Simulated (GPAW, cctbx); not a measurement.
# Bonding in VIr3 as X-rays see it

Question: by how much does bonding change the X-ray structure factors of VIr3, how firmly does DFT give the change, and what does a routine refinement make of it?

The structure was built from the Cu3Au structure type, with a starting volume within about 10 % of a database entry's, and then relaxed; it need not be the stable form. All numbers below are calculated.

### 1. Relax the structure

The density hangs on the geometry, so cell and atoms are relaxed first, with the symmetry held. The cutoff is set higher than for the density because stress converges slowly with plane waves.

Settings: GPAW 26.7.0, PBE, 570 eV, 5×5×5 k-points, Fermi–Dirac width 0.1 eV, spin-polarised, BFGS to 0.03 eV/Å.

```text
cell
1.0
     3.705491546    0.000000000    0.000000000
     0.000000000    3.705491546    0.000000000
     0.000000000    0.000000000    3.705491546
V Ir
1 3
Direct
0.000000000 0.000000000 0.000000000
0.000000000 0.500000000 0.500000000
0.500000000 0.000000000 0.500000000
0.500000000 0.500000000 0.000000000
```

```console
$ OMP_NUM_THREADS=1 mpirun -n 4 gpaw python run.py > gpaw.log
```

```text
BFGS:    0      -37.998165        3.304174
BFGS:    1      -38.378418        2.050483
BFGS:    2      -38.641766        0.239682
BFGS:    3      -38.646329        0.021428
cell  3.8323 3.8323 3.8323  90.00 90.00 90.00
volume 56.284 A^3, largest force 0.000 eV/A, largest stress 0.24 GPa
```

After 3 steps the volume has changed by +10.6 % and the energy by -0.648 eV; the largest stress left is 0.24 GPa. It took 87 s on 4 cores of Arm Neoverse N1 (shared host), peak memory 0.87 GiB.

Relaxed structure: Pm-3m (no. 221), a = 3.8323 Å, b = 3.8323 Å, c = 3.8323 Å, α = 90.00°, β = 90.00°, γ = 90.00°.

```csv
atom,mult.,x,y,z
Ir1,3,0,1/2,1/2
V1,1,0,0,0
```

### 2. Density and charge transfer

X-rays see the whole electron density, so the PAW density is rebuilt with its core regions. Subtracting spherical free atoms from the same code cancels the cores and leaves the deformation density Δρ, the part due to bonding.

Settings: PBE, 450 eV, 6×6×6 k-points, Fermi–Dirac width 0.1 eV, spin-polarised; primitive cell of 4 atoms.

```console
$ OMP_NUM_THREADS=1 mpirun -n 4 gpaw python run.py > gpaw.log
```

```text
|iter:   1|       0s |  -38.849743 | +0.34 |       |  +2.0015|
|iter:   2|       1s |  -38.745350 | -1.70 | -1.15 |  +1.9223|
|iter:   3|       3s |  -40.178194 | -1.00 | -1.18 |  +0.9840|
...
|iter:  13|      17s |  -38.550215c| -5.99 | -3.77 |  -0.0011|
|iter:  14|      19s |  -38.550186c| -7.22 | -4.14c|  +0.0003|
|iter:  15|      20s |  -38.550178c| -8.11c| -4.57c|  -0.0001|
```

```text
grid (40, 40, 40)  electrons 254.000  moved by bonding 0.884 e
deformation density beyond 0.5 A of the nuclei: max 0.257, min -0.177 e/A^3
atom        x       y       z   Voronoi charge  moment
Ir1    0.0000  0.5000  0.5000      0.001       0.00
Ir2    0.5000  0.0000  0.5000      0.001       0.00
Ir3    0.5000  0.5000  0.0000      0.001       0.00
V 4    0.0000  0.0000  0.0000     -0.002      -0.00
mean inner potential of superposed free atoms 36.104 V
total magnetic moment -0.000 muB
```

Deformation density in a plane through the shortest contact of the Ir atom at the origin, in 0.01 e/Å³ (clipped at ±99); x from -1.6 to 4.3 Å, y from 2.4 down to -2.4 Å:

```text
  1   3  -5   1   .  25  -1   1   1  -1  25   .   1  -5   3   1
  1   1  -1  -3 -13   3  -1   0   0  -1   3 -13  -3  -1   1   1
  0   0   1   1   0   1   0  -1  -1   0   1   0   1   1   0   0
  0   0   1   2   2   2   0  -1  -1   0   2   2   2   1   0   0
  1   1  -1  -3 -10  -1  -1   0   0  -1  -1 -10  -3  -1   1   1
  1   2  -3   3   .  25   1   1   1   1  25   .   3  -3   2   1
  0   3 -10   .   .   . -11   1   1 -11   .   .   . -10   3   0
  1   2  -1  25   .   3  -3   2   2  -3   3   .  25  -1   2   1
  0   0  -1   0  -9  -4  -1   1   1  -1  -4  -9   0  -1   0   0
 -1  -1   0   2   2   2   1   0   0   1   2   2   2   0  -1  -1
 -1  -1   0   1   0   1   1   0   0   1   1   0   1   0  -1  -1
  0   0  -1   3 -13  -4  -2   1   1  -2  -4 -13   3  -1   0   0
  0   2  -2  23   .   1  -5   2   2  -5   1   .  23  -2   2   0
```

Atoms in or within 0.15 Å of the plane: Ir (0.0, 0.0), Ir (2.7, 0.0) Å. Dots mark points within about 0.45 Å of a nucleus; large values next to them are atomic features.

Hardly any net charge crosses the Voronoi midplanes, which need not mean no transfer: free-atom tails already reach into the neighbours' cells. Along the shortest contact from the Ir atom at the map's origin, Ir–Ir at 2.71 Å, Δρ is +0.04 e/Å³ at the midpoint: little piles up between the atoms, as is usual in a metallic crystal, which this run finds. At the midpoints of other shortest contacts it is +0.04 (Ir–V, 2.71 Å) e/Å³. Point values carry grid noise of about 0.01 e/Å³. The moments given at the start die out. The run needed 15 iterations, 34 s.

### 3. From the density to structure factors

The Fourier components of Δρ, added to those of the free atoms, give the static X-ray structure factors; the Mott–Bethe relation turns them into the Fourier components V of the potential that fast electrons feel.

```text
static structure factors of the conventional cell: F in electrons, V (Mott-Bethe) in volts
   h  k  l      d  |F| table  |F| free   |F| DFT   change   |V| free  |V| DFT  change %
   0  1  0  3.8323    51.271    51.263    51.222   -0.041     3.273    3.322      1.5
   0  1  1  2.7098    48.895    48.898    48.950    0.051     3.051    3.020     -1.0
   1  1  1  2.2126   205.762   205.455   205.092   -0.363    19.354   19.498      0.7
   0  2  0  1.9162   196.851   196.566   196.138   -0.428    17.173   17.301      0.7
   0  2  1  1.7139    44.098    44.069    44.150    0.080     2.375    2.356     -0.8
   1  2  1  1.5645    42.930    42.897    42.900    0.003     2.213    2.213     -0.0
   0  2  2  1.3549   171.795   171.666   171.660   -0.006    12.309   12.310      0.0
   1  2  2  1.2774    40.072    40.029    39.985   -0.044     1.857    1.862      0.3
   0  3  0  1.2774    40.072    40.029    40.055    0.027     1.857    1.853     -0.2
   0  3  1  1.2119    39.265    39.219    39.306    0.087     1.768    1.757     -0.6
   1  3  1  1.1555   158.932   158.854   158.921    0.067    10.345   10.338     -0.1
   2  2  2  1.1063   155.318   155.250   155.291    0.041     9.842    9.838     -0.0
   0  3  2  1.0629    37.127    37.072    37.116    0.044     1.557    1.553     -0.3
   1  3  2  1.0242    36.488    36.431    36.485    0.054     1.501    1.496     -0.3
```

The largest X-ray change is -0.43 e on 020, 0.2 % of |F|. For electrons V goes as (Z − F)/g², so a change of F counts against Z − F, which is small at low angle and wherever the atoms' terms cancel: |V| of 010 moves by +1.5 % (3.27 to 3.32 V) against -0.1 % in |F|. The tabulated Hartree–Fock atoms differ from the free DFT atoms by up to 0.31 e, so the choice of reference atom matters too.

### 4. Which functional?

The same geometry is run with other functionals, to see whether the bonding signal is larger than the spread between approximations. Free atoms are LDA for LDA and PBE otherwise; meta-GGAs and hybrids keep PBE cores. Any other changed setting is in the row's label.

| run | ΔF 020 (e) | ΔF 111 (e) | ΔF 031 (e) | q(V) (e) | moved (e) | time |
| --- | --- | --- | --- | --- | --- | --- |
| PBE | -0.428 | -0.363 | +0.087 | -0.002 | 0.884 | 34 s |
| LDA | -0.432 | -0.355 | +0.087 | 0.000 | 0.848 | 31 s |
| SCAN | -0.557 | -0.450 | +0.093 | +0.091 | 1.094 | 91 s |

At the base's settings ΔF(020) spans -0.557 to -0.428 e, a spread of 30 % of the PBE value; over the three listed reflections the spread is at most 30 %, so the sign holds and the size hangs on the functional. Times are from shared hosts.

### 5. Refining ordinary atoms against data with bonding

Routine crystallography fits spherical atoms. To see the bias, intensities are simulated from tabulated atoms plus the DFT change ΔF, so that bonding alone can misfit (1862 reflections of the full sphere, merged to the counts below, to 0.5 Å, 0.5 % proportional noise plus counting noise, assumed isotropic U as listed, Δρ smeared by the mean U) and refined with cctbx over different ranges.

```
                    range  data      R1  GooF  U Ir1 (true 0.0024)  U V1 (true 0.0038)  largest shift (Å)  Δρ max, min (e/Å³)
                 all data    72  0.0014  1.00               0.0024              0.0038             0.0000         0.28, -0.43
 low resolution, d > 0.84    21  0.0009  0.76               0.0024              0.0039             0.0000         0.09, -0.23
     high order, d < 0.75    44  0.0017  1.08               0.0024              0.0038             0.0000         0.25, -0.31
occupancies free, d > 0.7    32  0.0009  0.77               0.0024              0.0039             0.0000         0.08, -0.26
```

With all data GooF is 1.00, so at this noise the bonding hardly shows; the top residual peak, near noise level, lies 1.21 Å from Ir and 2.04 Å from Ir. No U is off by more than 3 s.u. at low resolution. Symmetry fixes every coordinate, so the shifts are zero by construction. With Ir1 held at 1 and the scale free, the other occupancies refine to V1 0.998(0.003), within three s.u. of full.

### 6. Answer

Bonding moves 0.88 e in the primitive cell of VIr3 and changes the structure factors of the conventional cell in the table above by at most 0.43 e (020, 0.2 %), and among reflections above 2 % of the strongest by up to 0.2 % (031). The shortest bond, Ir–Ir, has Δρ = +0.04 e/Å³ at its midpoint, with no localised bond charge. At the base's settings ΔF(020) spans -0.557 to -0.428 e, a spread of 30 % of the PBE value; over the three listed reflections the spread is at most 30 %, so the sign holds and the size hangs on the functional. With all data GooF is 1.00, so at this noise the bonding hardly shows. Limits: static density, frozen cores, no spin–orbit coupling.

[Outputs are excerpts: Python notices, other lines and further rows are left out; steps that failed or that the build refused (PBEsol, TPSS) are not shown.]

[Logs are printed without paths, hosts, clocks, repeated set-up lines and the standing remarks that a program may print on its own settings, such as how far it seeks lower states.]
